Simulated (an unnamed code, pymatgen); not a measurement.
# What cell gives these lines?

A single-phase powder gives the lines below with neutrons of λ = 1.909 Å. Its formula is Ni3Sn2O2. Its calculated density is 7.42 g/cm³.

Simulated with pymatgen: kinematic powder neutron diffraction, constant wavelength, bound coherent scattering lengths of natural elements, Lorentz factor 1/(sin² θ cos θ), nuclear scattering alone; isotropic B of 1.17 Å² (Sn), 1.5 Å² (Ni) and 1.65 Å² (O). In this Laue class inequivalent planes fall at the same angle; a line is named by one strong member, which may differ between radiations. Listed are lines of intensity 0.5 or more between 0° and 120°, the first 28.

```tsv
2θ (°)	I
25.553	18.4
27.241	48.6
30.092	12.0
41.966	13.7
44.165	12.1
49.780	50.5
50.756	13.7
52.500	47.6
52.668	2.8
56.196	14.3
62.556	100.0
67.091	5.6
69.372	4.3
69.515	30.4
71.901	4.8
72.549	3.7
76.667	4.5
78.205	8.5
82.772	3.6
83.125	5.6
84.635	2.4
86.893	14.2
89.897	7.4
91.481	53.3
97.103	3.1
97.507	47.9
97.860	27.7
99.243	2.2
```

**Task.** Index the lines, give the cell and say what the absences tell of the space group.

A cell with hexagonal axes accounts for every line: 1/d² = 4(h² + hk + k²)/(3a²) + l²/c². Least squares over the listed lines gives 4/(3a²) = 0.046916 and 1/c² = 0.006763 Å⁻².

```
2θ (°)  1/d² obs  hkl  1/d² calc
25.553   0.05368  101    0.05368
27.241   0.06087  003    0.06087
30.092   0.07397  012    0.07397
41.966   0.14075  110    0.14075
44.165   0.15513  104    0.15513
49.780   0.19443  021    0.19443
50.756   0.20162  113    0.20162
52.500   0.21471  202    0.21472
52.668   0.21599  015    0.21600
56.196   0.24348  006    0.24347
62.556   0.29587  024    0.29587
67.091   0.33517  211    0.33517
69.372   0.35546  122    0.35546
69.515   0.35674  205    0.35674
71.901   0.37831  107    0.37831
72.549   0.38422  116    0.38422
76.667   0.42225  300    0.42224
78.205   0.43662  214    0.43662
82.772   0.47976  018    0.47976
83.125   0.48311  303    0.48311
84.635   0.49749  125    0.49749
86.893   0.51906  027    0.51906
89.897   0.54782  009    0.54782
91.481   0.56299  220    0.56299
97.103   0.61667  131    0.61667
97.507   0.62051  208    0.62051
97.860   0.62386  223    0.62386
99.243   0.63696  312    0.63696
```

Cell: a = 5.3310 Å, c = 12.1597 Å; volume 299.3 Å³.

All indices obey -h+k+l=3n, so the lattice is rhombohedrally centred (R). The space group sets no further condition on zones or rows. Absences alone leave R3, R-3, R32, R3m and R-3m; intensities must choose among them.

Z = ρV/(1.6605 M) = 7.42 × 299.3/(1.6605 × 445.50) = 3.00, so Z = 3.

The structure behind the pattern is Ni3Sn2O2 in R-3m (no. 166):

| site | atom | x | y | z |
| --- | --- | --- | --- | --- |
| 3a | Sn | 0 | 0 | 0 |
| 3b | Sn | 1/3 | 2/3 | 1/6 |
| 9e | Ni | 1/6 | 1/3 | 1/3 |
| 6c | O | 1/3 | 2/3 | 0.4236 |

The structure is made up (other elements in a known structure type) and was relaxed with DFT (PBEsol) in that symmetry; it need not be stable.

Wall times of the underlying runs (Ni3Sn2O2), all on 4 threads of Arm Neoverse V1, shared host:

| program | run | level | atoms | k-mesh | cutoff | wall time |
| --- | --- | --- | --- | --- | --- | --- |
| pymatgen | neutron powder pattern | – | – | – | – | 1.4 s |
| unnamed code | cell relaxation | PBEsol, spin-polarised | 7 | 7×7×7 | 420 eV | 1.7 min |

[Logs are printed without paths, hosts, clocks, repeated set-up lines and the standing remarks that a program may print on its own settings, such as how far it seeks lower states.]

[A formula made up here can match a known compound.]
